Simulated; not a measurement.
# Effective band structure of PbHgF4 (Hg on 50 % of the Pb sites, one arrangement), part 3 of 3

Aim: the bands of PbHgF4 (Hg on 50 % of the Pb sites, one arrangement) unfolded onto the small cell's zone, to see what the second element does to them.

DFT, PBEsol, plane-wave PAW, default files, scalar-relativistic (the session's first sound run).

So far, gap on the k-mesh (eV): step 3 (effective bands) 1.72.

The structure was built from a prototype and need not be the compound's stable phase.

## (4) With spin–orbit coupling

This step: DFT, PBEsol, plane-wave PAW, default files, with spin-orbit coupling.

Spin–orbit coupling splits and shifts levels of heavy atoms, so the bands are solved again with spinors.

input.yaml reads:

```yaml
crystal:
  lattice:
    - [5.782075, 0.0, 0.0]
    - [0.0, 5.782075, 0.0]
    - [0.0, 0.0, 5.782075]
  atoms:
    - { symbol: Hg, position: [0.0, 0.0, 0.0] }
    - { symbol: Hg, position: [0.5, 0.5, 0.0] }
    - { symbol: Pb, position: [0.5, 0.0, 0.5] }
    - { symbol: Pb, position: [0.0, 0.5, 0.5] }
    - { symbol: F, position: [0.75, 0.75, 0.7626718351] }
    - { symbol: F, position: [0.25, 0.25, 0.7626718351] }
    - { symbol: F, position: [0.25, 0.75, 0.2373281649] }
    - { symbol: F, position: [0.75, 0.25, 0.2373281649] }
    - { symbol: F, position: [0.25, 0.25, 0.2373281649] }
    - { symbol: F, position: [0.75, 0.75, 0.2373281649] }
    - { symbol: F, position: [0.75, 0.25, 0.7626718351] }
    - { symbol: F, position: [0.25, 0.75, 0.7626718351] }
kpoints:
  mp_grid: { grid: [4, 4, 4] }
scf:
  occupations: { method: fermi_dirac, width: 0.02 }
  n_extra_bands: 22
hamiltonian:
  xc: pbesol
  pseudopotentials: { kind: paw_fr }
output:
  forces: true
  stress: true
  eigenstates:
    kpoints:
      - [0.0, 0.0, 0.0]
      - [0.0, 0.1, 0.0]
      - [0.0, 0.2, 0.0]
      - [0.0, 0.3, 0.0]
      - [0.0, 0.4, 0.0]
      - [0.0, 0.5, 0.0]
      # [... 33 more points ...]
      - [0.25, 0.0, 0.0]
      - [0.125, 0.0, 0.0]
    e_range: [-9.0, 7.0]
    unfold: { supercell_matrix: [[-1, 1, 1], [1, -1, 1], [1, 1, -1]] }
magnetization:
  noncollinear: true
  spin_orbit: true
```

The run is started by

```
$ dft run input.yaml --threads 8 --pin off --max-ram 12288MiB --backend cpu --events-out ev --progress --plain --runs-dir out
```

Numbers of over 12 decimals in the logs are rounded to 6 here.

What it wrote:

```text
[...]
non-collinear run that drives no moment, with spin-orbit: no starting moment large enough to seed its density (crystal.atoms[].spin), no starting occupations that ask for one, no magnetisation constraint and no magnetic field, so the semilocal B_xc is pinned to zero
Crystal: 12 atoms, lattice volume = 193.309 Å³
Basis set: ecut = 420 eV, 3791 PW (Γ), exchange–correlation on 80×80×80 points (8 copies of the dense FFT grid, shifted against one another)
Bands: 146, of which v1, the nominal top of the filled ones, is band 124 counted from 1 (123 counted from 0)
Symmetry: 32 space group operations + 32 with time reversal
[...]
k-points: 18 of 64
Projection manifold: j_resolved (fully-relativistic pseudo-atomic orbitals)
[...]
SCF iter   1: F=—  HF=-57418.344519 eV  |F-HF|=—  |Δ(HF+E_count)|=         —  Δρ=1.63e-1  dr2=4.98e1  dr2_m=0.00e0 (ungated)  ethr=3.10e-3  |M|=0.00e0 ∫|m|=0.00e0 μB  |m|>n=0.0e0 m-floor=0.0e0 τ_xc=0.0e0  β_m=0.30  ⟨swp⟩=6.7  Hψ=6022  notcnv=0  defer=68
[...]
spin=Noncollinear: Resta preconditioning applied to the charge; magnetization (m_x, m_y, m_z) channels mix plain (no charge-response kernel on spin).
SCF iter   2: F=—  HF=-57406.682764 eV  |F-HF|=—  |Δ(HF+E_count)|=    1.17e1  Δρ=5.91e-2  dr2=9.15e0  dr2_m=0.00e0 (ungated)  ethr=3.10e-3  |M|=0.00e0 ∫|m|=0.00e0 μB  |m|>n=0.0e0 m-floor=0.0e0 τ_xc=0.0e0  β_m=0.38  ⟨swp⟩=3.0  Hψ=2649  notcnv=0  defer=302
[...]
SCF iter   9: F=-57403.921729 eV  HF=-57403.921728 eV  |F-HF|=1.62e-7  |Δ(HF+E_count)|=   9.98e-6  Δρ=5.03e-6  dr2=7.08e-8  dr2_m=0.00e0 (ungated)  ethr=8.06e-11  |M|=0.00e0 ∫|m|=0.00e0 μB  |m|>n=0.0e0 m-floor=0.0e0 τ_xc=0.0e0  ⟨swp⟩=11.7  Hψ=8220  notcnv=0
SCF 1 converged in 9 iterations: F = -57403.921729 eV  dr2 = 7.08e-8
[...]
SCF converged after 9 iterations
Magnetization: |M| = 0.0000 μB,  M = (+0.0000, +0.0000, +0.0000) μB
Absolute magnetization: 0.0000 μB (∫|m|)
  site 0: m = (+0.0000, +0.0000, +0.0000) μB, |m| = 0.0000 μB  (R = 1.02 Å)
  site 1: m = (+0.0000, +0.0000, +0.0000) μB, |m| = 0.0000 μB  (R = 1.02 Å)
  site 2: m = (+0.0000, +0.0000, +0.0000) μB, |m| = 0.0000 μB  (R = 1.05 Å)
  site 3: m = (+0.0000, +0.0000, +0.0000) μB, |m| = 0.0000 μB  (R = 1.05 Å)
  site 4: m = (+0.0000, +0.0000, +0.0000) μB, |m| = 0.0000 μB  (R = 1.02 Å)
  site 5: m = (+0.0000, +0.0000, +0.0000) μB, |m| = 0.0000 μB  (R = 1.02 Å)
  site 6: m = (+0.0000, +0.0000, +0.0000) μB, |m| = 0.0000 μB  (R = 1.02 Å)
  site 7: m = (+0.0000, +0.0000, +0.0000) μB, |m| = 0.0000 μB  (R = 1.02 Å)
  site 8: m = (+0.0000, +0.0000, +0.0000) μB, |m| = 0.0000 μB  (R = 1.02 Å)
  site 9: m = (+0.0000, +0.0000, +0.0000) μB, |m| = 0.0000 μB  (R = 1.02 Å)
  site 10: m = (+0.0000, +0.0000, +0.0000) μB, |m| = 0.0000 μB  (R = 1.02 Å)
  site 11: m = (+0.0000, +0.0000, +0.0000) μB, |m| = 0.0000 μB  (R = 1.02 Å)
Free energy (F): -57403.921729 eV
[...]
Internal energy: -57403.921729 eV  (E = F + TS)
E sigma→0 (E₀):  -57403.921729 eV
Fermi energy:    6.640375 eV
[...]
--- Forces (eV/Å), atoms counted from 1 ---
  atom   1  Hg     0.00000000     0.00000000    -0.00000000
  atom   2  Hg     0.00000000     0.00000000    -0.00000000
  atom   3  Pb    -0.00000000     0.00000000     0.00000000
  atom   4  Pb    -0.00000000     0.00000000     0.00000000
  atom   5  F      0.00000000     0.00000000    -0.00367845
  atom   6  F      0.00000000     0.00000000    -0.00367845
  atom   7  F      0.00000000     0.00000000     0.00367845
  atom   8  F      0.00000000     0.00000000     0.00367845
  atom   9  F     -0.00000000    -0.00000000     0.00367845
  atom  10  F     -0.00000000    -0.00000000     0.00367845
  atom  11  F      0.00000000     0.00000000    -0.00367845
  atom  12  F      0.00000000     0.00000000    -0.00367845
  max |Σ_I F_I| component: 3.24e-19 eV/Å
--- Stress (GPa, compression-positive) ---
       -3.494276       0.000000       0.000000
       -0.000000      -3.494276       0.000000
        0.000000       0.000000      -2.716800
  P = ⅓ Tr σ = -3.2351 GPa (-32.351 kbar)
--- Band table (eV; the first three rows and the last of 18) ---
  k-point 0: bands = [... 120 lower, 5.0591, 5.0591, 5.7606, 5.7606, 8.2574, 8.2574, 9.7481, 9.7481, ... 18 higher]
  k-point 1: bands = [... 120 lower, 5.0261, 5.0261, 5.7401, 5.7401, 7.8780, 7.8780, 9.7751, 9.7751, ... 18 higher]
  k-point 2: bands = [... 120 lower, 5.0518, 5.0518, 5.7175, 5.7175, 7.4679, 7.4679, 9.8019, 9.8019, ... 18 higher]
  k-point 17: bands = [... 120 lower, 5.7888, 5.7888, 5.7888, 5.7888, 9.1252, 9.1252, 9.1252, 9.1252, ... 18 higher]
```

It took 49 s on 8 threads of Intel Xeon at 2.80GHz (Skylake/Cascade Lake), shared host; peak memory 3.5 GiB; 6 min of CPU time.

This step gave:

| Property | Result |
| --- | --- |
| free energy | -57403.9217 eV |
| Fermi energy | 6.640 eV |
| pressure | -3.235 GPa |
| gap on the k-mesh | 1.679 eV |

A(k,E), total over k along the path and E. Zero: valence-band maximum.

Ten even steps from '0' (0.0 eV⁻¹) to '9' (10.4 eV⁻¹), each cell a mean:
```
001100000000100000000000011000
000010000010000000001100111100
000000111000000000000000000011
001111000111111100001111111100
000000111000000000000000000001
000001000100000000000011000010
000000000011100000000000011000
000000000000000000000000000000
000000000000000000000000000000
000000000000000000000000000000
000001111100000000000111100011
111211111111122211122111111101
345444444322222333432222222234
974322222344345689853222234432
222321000213443222224655544210
122234555343322211121233222345
222333333322233222223333333333
111111111111111111111111111111
222222222222222222222222222222
000000000011110000001111111100
000000111000000000000000000011
000000000000000000000000000000
```
Columns: k along the path (Å⁻¹) from 0 to 4.88 (not evenly spaced); rows upwards: E (eV) from -7.85 to 7.27.

Peaks of A(k,E) at the labelled points: for each region the eleven nearest the zero at most, each over 6 % of that point's highest, and the highest may be left out; weight and spread sum the levels within three half widths or 0.3 eV, so near peaks share levels. Peaks of the spectral function, the first 40 of 66 rows:

| point | weight on | E (eV) | A (1/eV) | weight near the peak | rms spread of levels (eV) |
| --- | --- | --- | --- | --- | --- |
| Γ | total | -5.61 | 6.782 | 2.116 | 0.041 |
| Γ | total | -4.63 | 5.058 | 1.226 | 0 |
| Γ | total | -3.91 | 5.496 | 2.322 | 0.088 |
| Γ | total | -3.75 | 5.596 | 2.322 | 0.088 |
| Γ | total | -2.41 | 7.53 | 3.308 | 0.11 |
| Γ | total | -2.05 | 23.94 | 7.763 | 0.071 |
| Γ | total | -1.49 | 6.892 | 1.656 | 0.051 |
| Γ | total | -1.01 | 3.677 | 1.657 | 0.135 |
| Γ | total | -0.73 | 3.981 | 1.657 | 0.135 |
| Γ | total | 2.47 | 1.584 | 0.392 | 0 |
| Γ | total | 4.67 | 2.483 | 0.621 | 0 |
| X | total | -5.27 | 6.155 | 2 | 0.047 |
| X | total | -4.83 | 4.317 | 1 | 0 |
| X | total | -3.75 | 13.63 | 6 | 0.136 |
| X | total | -3.29 | 5.389 | 3 | 0.127 |
| X | total | -1.67 | 11.12 | 3 | 0.03 |
| X | total | -1.35 | 8.196 | 3 | 0.144 |
| X | total | -0.87 | 4.376 | 1 | 0 |
| X | total | -0.03 | 4.094 | 1 | 0 |
| X | total | 3.95 | 4.1 | 1 | 0 |
| X | total | 4.37 | 4.135 | 1 | 0 |
| X | total | 5.47 | 3.977 | 1 | 0 |
| U | total | -4.09 | 5.438 | 3.148 | 0.187 |
| U | total | -3.79 | 5.46 | 2.239 | 0.142 |
| U | total | -3.37 | 5.648 | 1.914 | 0.067 |
| U | total | -3.25 | 5.335 | 2.587 | 0.154 |
| U | total | -2.91 | 6.319 | 1.823 | 0.045 |
| U | total | -2.13 | 7.423 | 1.716 | 0 |
| U | total | -1.69 | 7.62 | 2.37 | 0.059 |
| U | total | -1.35 | 5.208 | 1.141 | 0 |
| U | total | -0.99 | 3.916 | 0.892 | 0 |
| U | total | -0.09 | 3.757 | 0.928 | 0 |
| U | total | 3.65 | 4.083 | 1.019 | 0 |
| K | total | -3.93 | 5.442 | 2.747 | 0.175 |
| K | total | -3.63 | 3.68 | 1.711 | 0.14 |
| K | total | -3.31 | 8.27 | 3.042 | 0.071 |
| K | total | -3.19 | 7.594 | 3.042 | 0.071 |
| K | total | -2.55 | 2.999 | 0.833 | 0.124 |
| K | total | -2.03 | 7.972 | 4.211 | 0.159 |
| K | total | -1.77 | 7.485 | 2.984 | 0.12 |

Edge weights, by row:

```csv
state (among the solved points),E (eV),k1,k2,k3,weight
valence top,0,0.5,0,0,0.25
valence top,0,0.5,0.5,0.5,0.25
valence top,0,0,0,0.5,0.25
valence top,0,0,0.5,0,0.25
conduction bottom,2.368,0.5938,0.6875,0.0938,0.75
conduction bottom,2.368,0.0938,0.1875,0.0938,0.25
```

Levels are drawn here with a half width of 0.08 eV, so heights of A(k,E) don't compare between steps with other widths.

The two runs compared:

```csv
quantity,this run,base run,difference
gap on the k-mesh (eV),1.6791,1.7232,-0.0440
```

One result that differs is the gap on the k-mesh, 1.68 eV against 1.72 eV.

At this level the gap is 1.68 eV on the k-mesh of the self-consistent run, which can miss the band edges. At -3.2 GPa the cell is away from the equilibrium volume of this level: left free, it would shrink.

## (5) Results

```
least gap of the main run, on its meshes and path                                                       : 1.72 eV
valence top among the solved points                                                                     : 0.00 eV, weight 0.25 at (0.00, 0.50, 0.00) of the small cell's zone
conduction bottom among the solved points                                                               : 2.39 eV, weight 0.75 at (0.59, 0.69, 0.09) of the small cell's zone
weight of the stored levels near the edges (6 eV each way at most) held by levels of under half a state : 30 %, in 8.8 levels a point
strongest listed peak within 13 eV of the zero, at 1486.7 eV                                            : 4.3 eV binding, mostly Hg 5d
strongest listed peak within 13 eV of the zero, at 21.2 eV                                              : 1.8 eV binding, mostly F 2p
Hg 5d centre of the filled part                                                                         : -3.96 eV (10.0 states an atom)
```

In PbHgF4 (Hg on 50 % of the Pb sites, one arrangement), 16 % of the unfolded weight of the stored levels near the edges (6 eV each way at most) lies in levels of weight 0.8 or more, which follow one band of the small cell, and 30 % in levels under 0.5; close or degenerate levels can share a band's weight without a visible splitting, and the cell has a gap of 1.72 eV. At 21.2 eV the valence spectrum has its highest listed peaks within 10.8 eV at 1.4 eV (F 2p), 1.8 eV (F 2p), 2.9 eV (F 2p), 4.2 eV (Hg 5d) and 4.9 eV (Hg 5d). At 1486.7 eV the valence spectrum has its highest listed peaks within 13 eV at 1.1 eV (Hg 5d), 1.3 eV (Hg 5d), 3.1 eV (Hg 5d), 4.3 eV (Hg 5d) and 4.9 eV (Hg 5d), and the deeper Pb 5d line at 14.4 eV is higher still (without the spin–orbit splitting that a measurement shows). The shell named is the one with most of the intensity, cross sections included, not always the one with most states there. With spin-orbit coupling on, the gap moves from 1.72 to 1.68 eV. Semilocal functionals put filled localised shells such as Pb 5d too near the top of the filled states. The spectra rest on a 4×4×4 mesh, so closely spaced maxima can be ripples of the mesh. Semilocal Kohn–Sham gaps are too small. Point labels of the unfolded spectra are those of the small cell's ideal zone; band tables of other cells use their own zones, and a strained cell shifts the points a little. One cell of 12 atoms and one direction of each star were sampled; over many such cells the split levels would merge into broadened bands.

[Logs are printed without paths, hosts, clocks, repeated set-up lines and the standing remarks that a program may print on its own settings, such as how far it seeks lower states.]

[Hosts, paths, dates, database ids (printed as entryN), source tags and the programs' standing remarks are cut or masked in the printed files.]

[Maps of the electrostatic potential energy from the program leave out the sawtooth potential of an applied field or a dipole correction, so their vacuum need not be flat; work functions include it.]
